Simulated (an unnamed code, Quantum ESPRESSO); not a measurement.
# Mode couplings of Sr (Fm-3m) in a second program

What λ does ph.x give for Sr (Fm-3m), and how does it hang on the broadening?

Main program and level: the unnamed code and Quantum ESPRESSO 7.5; DFT PBE, scalar-relativistic, plane waves, PAW, in the first sound run; inputs show where later runs differ.

## 1. Set-up

The structure is cubic, space group Fm-3m (No. 225). Conventional cell: a = 6.085 Å, b = 6.085 Å, c = 6.085 Å, α = 90.00°, β = 90.00°, γ = 90.00°. Nearest to Sr lie 12 Sr at 4.30 Å.

## 2. Relaxing cell and atoms

Lattice constant and positions set the bands and the force constants, so the cell is relaxed first.

The input, input.yaml:

```yaml
crystal:
  lattice:
    - [0.0, 3.04235, 3.04235]
    - [3.04235, 0.0, 3.04235]
    - [3.04235, 3.04235, 0.0]
  atoms:
    - { symbol: Sr, position: [0.0, 0.0, 0.0] }
kpoints:
  mp_grid: { grid: [8, 8, 8] }
hamiltonian:
  xc: pbe
scf:
  occupations: { method: gaussian, width: 0.1 }
output:
  forces: true
  stress: true
  eigenvalues: true
relax:
  adjacent_minimum: "off"
  f_tol: 0.005
  max_steps: 80
  cell: { stress_tol: 0.05 }
```

Run with:

```bash
dft run input.yaml --threads 4 --pin off --max-ram 8192MiB --backend cpu --events-out ev --progress --plain --runs-dir out
```

Numbers of over 12 decimals in the logs are rounded to 6 here.

The program printed:

```text
[the first part of the log is left out]
  E_local      = -768.695448  (includes V_loc(G=0)·N_el)
  E_nonlocal   = 202.861709
  E_hartree    = 194.362467
  E_xc         = -171.262311
  E_vxc        = -159.296285  (∫ρ·V_xc dr)
  E_paw        = -2694.717083  (= ΣΔE_a)
  E_vpaw       = -40.706580  (= ΣTr[D̂ρ^β])
  E_aug_tail   = -0.000001  (compensation charges beyond the density's cutoff)
  E_ewald      = -548.248459
  E_smearing   = -0.004231  (= −TS)
  E_closure    = 0.000000  (closes the sum)
  Σ components = -3544.228276   (vs F -3544.228276, Δ=0.00e0)
--- Forces (eV/Å), atoms counted from 1 ---
  atom   1  Sr     0.00000000     0.00000000     0.00000000
  max |Σ_I F_I| component: 7.40e-32 eV/Å
--- Stress (GPa, compression-positive) ---
        0.009783      -0.000000       0.000000
        0.000000       0.009783      -0.000000
        0.000000       0.000000       0.009783
  P = ⅓ Tr σ = 0.0098 GPa (0.098 kbar)
--- Band table (eV; the first three rows and the last of 29) ---
  k-point 0: bands = ["-31.4488", "-13.3370", "-13.3370", "-13.3370", "1.4681", "7.4845", "7.4845", "7.4845", "8.9640"]
  k-point 1: bands = ["-31.4467", "-13.3673", "-13.3410", "-13.3410", "1.7190", "7.1144", "7.5913", "7.5913", "8.8279"]
  k-point 2: bands = ["-31.4416", "-13.4394", "-13.3508", "-13.3508", "2.4156", "6.3908", "7.6349", "7.6349", "8.9073"]
  k-point 28: bands = ["-31.4295", "-13.4690", "-13.4690", "-13.4125", "5.1876", "5.7617", "5.7617", "7.3879", "10.3280"]
--- Relaxed structure (3 steps of the walk, 3 accepted, 1 SCFs on fresh bases) ---
  F+E_penalty+E_count = -3544.22827581 eV   max|allowed force component| = 0.000e0 eV/Å   (the final SCF, on the basis selected at the relaxed cell)
  cell:  # Å, volume = 54.5698 Å³
    - [0, 3.010514, 3.010514]
    - [3.010514, 0, 3.010514]
    - [3.010514, 3.010514, 0]
  atoms:
    - { symbol: Sr, position: [0.0, 0.0, 0.0] }
```

Elapsed: 2.5 s, on 4 threads of Arm Neoverse N1, shared host; peak memory 0.3 GiB.

The steps of the relaxation:

```
step  energy less that of the first step (eV)  largest force component (eV/Å)  pressure (GPa)  volume (Å³)
   1                                   0.0000                          0.0000           -0.34        56.32
   2                                  -0.0010                          0.0000           -0.24        55.78
   3                                  -0.0019                          0.0000            0.01        54.57
   4                                  -0.0019                          0.0000            0.01        54.57
```

The log counts 1 steps on a newly chosen plane-wave basis, not all of them marked here; energy and pressure can jump at such steps.

```
conventional cell, symmetrised  before  after  change
                         a (Å)   6.085  6.021  -1.0 %
                         b (Å)   6.085  6.021  -1.0 %
                         c (Å)   6.085  6.021  -1.0 %
              volume (Å³/atom)   56.32  54.57  -3.1 %
```

The relaxed structure:

```xyz
1
Lattice="0.0000 3.0105 3.0105 3.0105 0.0000 3.0105 3.0105 3.0105 0.0000" Properties=species:S:1:pos:R:3 pbc="T T T"
Sr    0.0000    0.0000    0.0000
```

This step gave:

```
pressure          : 0.009783 GPa
volume per atom   : 54.57 Å³
metallic on mesh  : yes
gap on the k-mesh : 0 eV
```

The largest force is now zero by symmetry and the largest stress component 0.0098 GPa.

## 3. Second program, ground state

ph.x needs a tightly converged ground state on the same k mesh; the cell is that of the step before.

This step: DFT PBE, scalar-relativistic, plane waves, GBRV ultrasoft pseudopotentials (Quantum ESPRESSO 7.5).

The input, pw.in:

```
&CONTROL
  calculation = 'scf'
  prefix      = 'x'
  outdir      = './tmp'
  pseudo_dir  = './pseudo'
  tprnfor     = .true.
  tstress     = .true.
/
&SYSTEM
  ibrav       = 0
  nat         = 1
  ntyp        = 1
  ecutwfc     = 45.0
  ecutrho     = 360.0
  occupations = 'smearing'
  smearing    = 'fd'
  degauss     = 0.00734986
  nbnd        = 12
/
&ELECTRONS
  conv_thr    = 1.0d-11
  mixing_beta = 0.5
/
ATOMIC_SPECIES
 Sr     87.6200  Sr.upf
CELL_PARAMETERS angstrom
     0.000000000    3.010514090    3.010514090
     3.010514090    0.000000000    3.010514090
     3.010514090    3.010514090    0.000000000
ATOMIC_POSITIONS crystal
 Sr     0.000000000   0.000000000   0.000000000
K_POINTS automatic
 8 8 8 0 0 0
```

Run with:

```bash
OMP_NUM_THREADS=1 mpirun -n 4 pw.x -nk 4 -in pw.in > pw.x.log
```

The program printed:

```text
Program PWSCF v.7.5

     This program is part of the open-source Quantum ESPRESSO suite
     for quantum simulation of materials; please cite
         "P. Giannozzi et al., J. Phys.:Condens. Matter 21 395502 (2009);
         "P. Giannozzi et al., J. Phys.:Condens. Matter 29 465901 (2017);
         "P. Giannozzi et al., J. Chem. Phys. 152 154105 (2020);
     in publications or presentations arising from this work. More details at

     Message from routine setup:
     using ibrav=0 with symmetry is DISCOURAGED, use correct ibrav instead

     G-vector sticks info
     --------------------
     sticks:   dense  smooth     PW     G-vecs:    dense   smooth      PW
     Sum        1615     805    253                42615    15065    2637

     Using Slab Decomposition

     bravais-lattice index     =            0
     lattice parameter (alat)  =       8.0455  a.u.
     unit-cell volume          =     368.2549 (a.u.)^3
     number of atoms/cell      =            1
     number of atomic types    =            1
     number of electrons       =        10.00
     number of Kohn-Sham states=           12
     kinetic-energy cutoff     =      45.0000  Ry
     charge density cutoff     =     360.0000  Ry
     scf convergence threshold =      1.0E-11
     mixing beta               =       0.5000
     number of iterations used =            8  plain     mixing
     Exchange-correlation= SLA  PW   PBE  PBE
                           (   1   4   3   4   0   0   0)

     celldm(1)=   8.045528  celldm(2)=   0.000000  celldm(3)=   0.000000
     celldm(4)=   0.000000  celldm(5)=   0.000000  celldm(6)=   0.000000

     crystal axes: (cart. coord. in units of alat)
               a(1) = (   0.000000   0.707107   0.707107 )
               a(2) = (   0.707107   0.000000   0.707107 )
               a(3) = (   0.707107   0.707107   0.000000 )

     reciprocal axes: (cart. coord. in units 2 pi/alat)
               b(1) = ( -0.707107  0.707107  0.707107 )
               b(2) = (  0.707107 -0.707107  0.707107 )
               b(3) = (  0.707107  0.707107 -0.707107 )

     PseudoPot. # 1 for Sr read from file:
     ./pseudo/Sr.upf
     Pseudo is Ultrasoft + core correction, Zval = 10.0
     Using radial grid of  883 points,  6 beta functions with:
                l(1) =   0
                l(2) =   0
                l(3) =   1
                l(4) =   1
                l(5) =   2
                l(6) =   2
     Q(r) pseudized with  6 coefficients,  rinner =    1.400   1.400   1.400
                                                       1.400   1.400

     atomic species   valence    mass     pseudopotential
     Sr               10.00    87.62000     Sr( 1.00)

     48 Sym. Ops., with inversion, found

   Cartesian axes

     site n.     atom                  positions (alat units)
         1        Sr     tau(   1) = (   0.0000000   0.0000000   0.0000000  )

     number of k points=    29  Fermi-Dirac smearing, width (Ry)=  0.0073
                       cart. coord. in units 2pi/alat
        k(    1) = (   0.0000000   0.0000000   0.0000000), wk =   0.0039062
        k(    2) = (   0.0883883   0.0883883  -0.0883883), wk =   0.0312500
        k(    3) = (   0.1767767   0.1767767  -0.1767767), wk =   0.0312500
        k(    4) = (   0.2651650   0.2651650  -0.2651650), wk =   0.0312500
        k(    5) = (  -0.3535534  -0.3535534   0.3535534), wk =   0.0156250
        k(    6) = (   0.1767767   0.0000000   0.0000000), wk =   0.0234375
        k(    7) = (   0.2651650   0.0883883  -0.0883883), wk =   0.0937500
        k(    8) = (   0.3535534   0.1767767  -0.1767767), wk =   0.0937500
        k(    9) = (  -0.2651650  -0.4419417   0.4419417), wk =   0.0937500
        k(   10) = (  -0.1767767  -0.3535534   0.3535534), wk =   0.0937500
        k(   11) = (  -0.0883883  -0.2651650   0.2651650), wk =   0.0937500
        k(   12) = (   0.0000000  -0.1767767   0.1767767), wk =   0.0468750
        k(   13) = (   0.3535534   0.0000000   0.0000000), wk =   0.0234375
        k(   14) = (   0.4419417   0.0883883  -0.0883883), wk =   0.0937500
        k(   15) = (  -0.1767767  -0.5303301   0.5303301), wk =   0.0937500
        k(   16) = (  -0.0883883  -0.4419417   0.4419417), wk =   0.0937500
[...]
k(   22) = (   0.3535534   0.1767767   0.0000000), wk =   0.0937500
        k(   23) = (  -0.2651650  -0.4419417   0.6187184), wk =   0.1875000
        k(   24) = (  -0.1767767  -0.3535534   0.5303301), wk =   0.0937500
        k(   25) = (  -0.1767767  -0.5303301   0.7071068), wk =   0.0937500
        k(   26) = (  -0.0883883  -0.4419417   0.6187184), wk =   0.1875000
        k(   27) = (   0.0000000  -0.3535534   0.5303301), wk =   0.0937500
        k(   28) = (  -0.7071068   0.1767767  -0.0000000), wk =   0.0468750
        k(   29) = (  -0.7071068   0.3535534   0.0000000), wk =   0.0234375

     Dense  grid:    42615 G-vectors     FFT dimensions: (  50,  50,  50)

     Smooth grid:    15065 G-vectors     FFT dimensions: (  36,  36,  36)

     Initial potential from superposition of free atoms

     starting charge       9.9663, renormalised to      10.0000

     negative rho (up, down):  6.436E-02 0.000E+00
     Starting wfcs are   13 randomized atomic wfcs

     Self-consistent Calculation

     iteration #  1     ecut=    45.00 Ry     beta= 0.50
     Davidson diagonalization with overlap
     ethr =  1.00E-02,  avg # of iterations =  4.9

     Threshold (ethr) on eigenvalues was too large:
     Diagonalizing with lowered threshold

     Davidson diagonalization with overlap
     ethr =  2.04E-04,  avg # of iterations =  2.2

     negative rho (up, down):  6.502E-02 0.000E+00

     total energy              =     -70.14604735 Ry
     estimated scf accuracy    <       0.02076160 Ry

     iteration #  2     ecut=    45.00 Ry     beta= 0.50
     Davidson diagonalization with overlap
     ethr =  2.08E-04,  avg # of iterations =  1.4

     negative rho (up, down):  6.610E-02 0.000E+00

     total energy              =     -70.14677572 Ry
     estimated scf accuracy    <       0.00268452 Ry

     iteration #  3     ecut=    45.00 Ry     beta= 0.50
     Davidson diagonalization with overlap
     ethr =  2.68E-05,  avg # of iterations =  2.2

     negative rho (up, down):  6.688E-02 0.000E+00

     total energy              =     -70.14702120 Ry
     estimated scf accuracy    <       0.00018025 Ry

     iteration #  4     ecut=    45.00 Ry     beta= 0.50
     Davidson diagonalization with overlap
     ethr =  1.80E-06,  avg # of iterations =  4.0

     negative rho (up, down):  6.678E-02 0.000E+00

     total energy              =     -70.14703357 Ry
     estimated scf accuracy    <       0.00000293 Ry

     iteration #  5     ecut=    45.00 Ry     beta= 0.50
     Davidson diagonalization with overlap
     ethr =  2.93E-08,  avg # of iterations =  3.3

     negative rho (up, down):  6.676E-02 0.000E+00

     total energy              =     -70.14703475 Ry
     estimated scf accuracy    <       0.00000045 Ry

     iteration #  6     ecut=    45.00 Ry     beta= 0.50
     Davidson diagonalization with overlap
     ethr =  4.52E-09,  avg # of iterations =  2.0

     negative rho (up, down):  6.677E-02 0.000E+00

     total energy              =     -70.14703481 Ry
     estimated scf accuracy    <          2.9E-09 Ry

     iteration #  7     ecut=    45.00 Ry     beta= 0.50
     Davidson diagonalization with overlap
     ethr =  2.87E-11,  avg # of iterations =  3.9

     negative rho (up, down):  6.676E-02 0.000E+00

     total energy              =     -70.14703481 Ry
     estimated scf accuracy    <          7.9E-10 Ry

     iteration #  8     ecut=    45.00 Ry     beta= 0.50
     Davidson diagonalization with overlap
     ethr =  7.87E-12,  avg # of iterations =  1.0

     negative rho (up, down):  6.676E-02 0.000E+00

     total energy              =     -70.14703481 Ry
     estimated scf accuracy    <          2.4E-10 Ry

     iteration #  9     ecut=    45.00 Ry     beta= 0.50
     Davidson diagonalization with overlap
     ethr =  2.39E-12,  avg # of iterations =  2.0

     negative rho (up, down):  6.676E-02 0.000E+00

     End of self-consistent calculation

          k = 0.0000 0.0000 0.0000 (  1893 PWs)   bands (ev):

   -31.3803 -13.2683 -13.2683 -13.2683   1.5434   7.5624   7.5624   7.5624
     9.0438   9.0438  12.2196  14.2968

          k = 0.0884 0.0884-0.0884 (  1880 PWs)   bands (ev):

   -31.3781 -13.2985 -13.2723 -13.2723   1.7942   7.1917   7.6692   7.6692
     8.9075   8.9075  12.7874  13.3196

          k = 0.1768 0.1768-0.1768 (  1886 PWs)   bands (ev):

   -31.3730 -13.3705 -13.2821 -13.2821   2.4906   6.4672   7.7131   7.7131
     8.9863   8.9863  11.9677  13.7557

          k = 0.2652 0.2652-0.2652 (  1880 PWs)   bands (ev):

   -31.3679 -13.4409 -13.2919 -13.2919   3.4413   5.7428   7.5080   7.5080
     9.6338   9.6338  11.1722  12.5507

          k =-0.3536-0.3536 0.3536 (  1892 PWs)   bands (ev):

   -31.3658 -13.4697 -13.2959 -13.2959   4.0802   5.2680   7.4023   7.4023
    10.0951  10.0951  10.8689  11.9243

          k = 0.1768 0.0000 0.0000 (  1884 PWs)   bands (ev):

   -31.3774 -13.2977 -13.2791 -13.2791   1.8773   7.1055   7.7260   7.7260
     8.4716   9.1737  13.0618  13.7937

          k = 0.2652 0.0884-0.0884 (  1892 PWs)   bands (ev):

   -31.3733 -13.3509 -13.2907 -13.2877   2.4257   6.5851   7.6304   7.8685
     8.3698   9.3212  12.7728  14.0371

          k = 0.3536 0.1768-0.1768 (  1887 PWs)   bands (ev):

   -31.3682 -13.4178 -13.3011 -13.3005   3.3122   5.9521   7.2123   7.7647
     9.0729   9.8110  11.5618  13.2112

          k =-0.2652-0.4419 0.4419 (  1876 PWs)   bands (ev):

   -31.3651 -13.4572 -13.3138 -13.3026   4.2053   5.3263   7.0484   7.6074
     9.8926  10.1199  10.6993  12.6230

          k =-0.1768-0.3536 0.3536 (  1881 PWs)   bands (ev):

   -31.3658 -13.4478 -13.3178 -13.2959   3.9522   5.5402   7.0485   7.6275
     9.5116  10.2577  10.8804  12.7406

          k =-0.0884-0.2652 0.2652 (  1884 PWs)   bands (ev):

   -31.3699 -13.3959 -13.3095 -13.2843   2.9945   6.2112   7.2575   7.8681
     8.6663   9.7277  11.9469  13.5662

          k = 0.0000-0.1768 0.1768 (  1895 PWs)   bands (ev):

   -31.3750 -13.3338 -13.2908 -13.2745   2.1953   6.7976   7.5876   7.9063
     8.4537   9.1713  12.8777  13.6229

          k = 0.3536 0.0000 0.0000 (  1876 PWs)   bands (ev):

   -31.3707 -13.3664 -13.3051 -13.3051   2.7943   6.3216   7.3267   8.2397
     8.2397   9.5169  13.7873  13.7873

          k = 0.4419 0.0884-0.0884 (  1888 PWs)   bands (ev):

   -31.3666 -13.4089 -13.3225 -13.3167   3.5177   5.9622   6.7550   8.3806
     8.8477   9.9014  11.9427  13.1107

          k =-0.1768-0.5303 0.5303 (  1872 PWs)   bands (ev):

   -31.3634 -13.4352 -13.3484 -13.3189   4.4337   5.5165   6.4602   8.2046
     9.4913  10.1870  10.6356  12.9185

          k =-0.0884-0.4419 0.4419 (  1869 PWs)   bands (ev):

   -31.3631 -13.4297 -13.3681 -13.3103   4.7569   5.4153   6.3058   8.0599
     9.5731   9.6027  11.1923  12.6435

          k = 0.0000-0.3536 0.3536 (  1883 PWs)   bands (ev):

[...]
k = 0.5303-0.0000 0.0000 (  1872 PWs)   bands (ev):

[...]
k =-0.0884-0.6187 0.6187 (  1869 PWs)   bands (ev):

[...]
k = 0.0000-0.5303 0.5303 (  1878 PWs)   bands (ev):

[...]
k =-0.7071 0.0000 0.0000 (  1868 PWs)   bands (ev):

[...]
k = 0.3536 0.1768 0.0000 (  1889 PWs)   bands (ev):

   -31.3692 -13.3880 -13.3191 -13.2947   3.0749   6.2313   7.0391   8.2050
     8.4007   9.7957  12.3146  13.6863

          k =-0.2652-0.4419 0.6187 (  1880 PWs)   bands (ev):

   -31.3651 -13.4258 -13.3414 -13.3063   3.9955   5.7838   6.5860   7.9946
     9.1415  10.3312  11.0029  13.0072

          k =-0.1768-0.3536 0.5303 (  1868 PWs)   bands (ev):

   -31.3634 -13.4420 -13.3484 -13.3127   4.7526   5.2203   6.5479   7.8674
     9.5575  10.3484  10.4962  13.1318

          k =-0.1768-0.5303 0.7071 (  1863 PWs)   bands (ev):

   -31.3635 -13.4278 -13.3473 -13.3268   4.2291   5.7845   6.2998   8.5152
     9.2590  10.3623  10.9750  12.0894

          k =-0.0884-0.4419 0.6187 (  1867 PWs)   bands (ev):

   -31.3618 -13.4235 -13.3768 -13.3314   5.0220   5.5246   6.0846   8.0279
     9.5927  10.4262  10.6179  11.9455

          k = 0.0000-0.3536 0.5303 (  1873 PWs)   bands (ev):

   -31.3625 -13.4127 -13.3863 -13.3211   4.8518   5.7980   5.8971   8.0044
     9.5270   9.7876  11.4981  11.8546

          k =-0.7071 0.1768-0.0000 (  1872 PWs)   bands (ev):

   -31.3611 -13.4410 -13.3589 -13.3427   4.8421   5.6212   6.1176   8.4930
    10.4040  10.5597  10.5862  10.6225

          k =-0.7071 0.3536 0.0000 (  1888 PWs)   bands (ev):

   -31.3611 -13.4001 -13.4001 -13.3436   5.2644   5.8370   5.8370   7.4649
    10.4067  10.6148  10.7370  10.7370

     the Fermi energy is     5.1668 ev

!    total energy              =     -70.14703481 Ry
     estimated scf accuracy    <          1.1E-12 Ry
     smearing contrib. (-TS)   =      -0.00287520 Ry
     internal energy E=F+TS    =     -70.14415961 Ry

     The total energy is F=E-TS. E is the sum of the following terms:
     one-electron contribution =     -25.47526785 Ry
     hartree contribution      =      13.75817409 Ry
     xc contribution           =     -18.13154734 Ry
     ewald contribution        =     -40.29551851 Ry

     convergence has been achieved in   9 iterations

     negative rho (up, down):  6.676E-02 0.000E+00

     Forces acting on atoms (cartesian axes, Ry/au):

     atom    1 type  1   force =     0.00000000    0.00000000    0.00000000

     Total force =     0.000000     Total SCF correction =     0.000000

     Computing stress (Cartesian axis) and pressure

     negative rho (up, down):  6.676E-02 0.000E+00
          total   stress  (Ry/bohr**3)                   (kbar)     P=        1.05
   0.00000711   0.00000000   0.00000000            1.05        0.00        0.00
   0.00000000   0.00000711   0.00000000            0.00        1.05        0.00
   0.00000000   0.00000000   0.00000711            0.00        0.00        1.05

     Writing all to output data dir ./tmp/x.save/ :
     XML data file, charge density, pseudopotentials, collected wavefunctions

   JOB DONE.
```

Hardware: 4 MPI ranks.

Numbers from this step:

```
pressure : 0.1050 GPa
```

With these potentials, mesh and smearing the cell is at 0.11 GPa.

[end of part 1 of 4]

[Logs are printed without paths, hosts, clocks, repeated set-up lines and the standing remarks that a program may print on its own settings, such as how far it seeks lower states.]

[Hosts, paths, dates, database ids (printed as entryN), source tags and the programs' standing remarks are cut or masked in the printed files.]
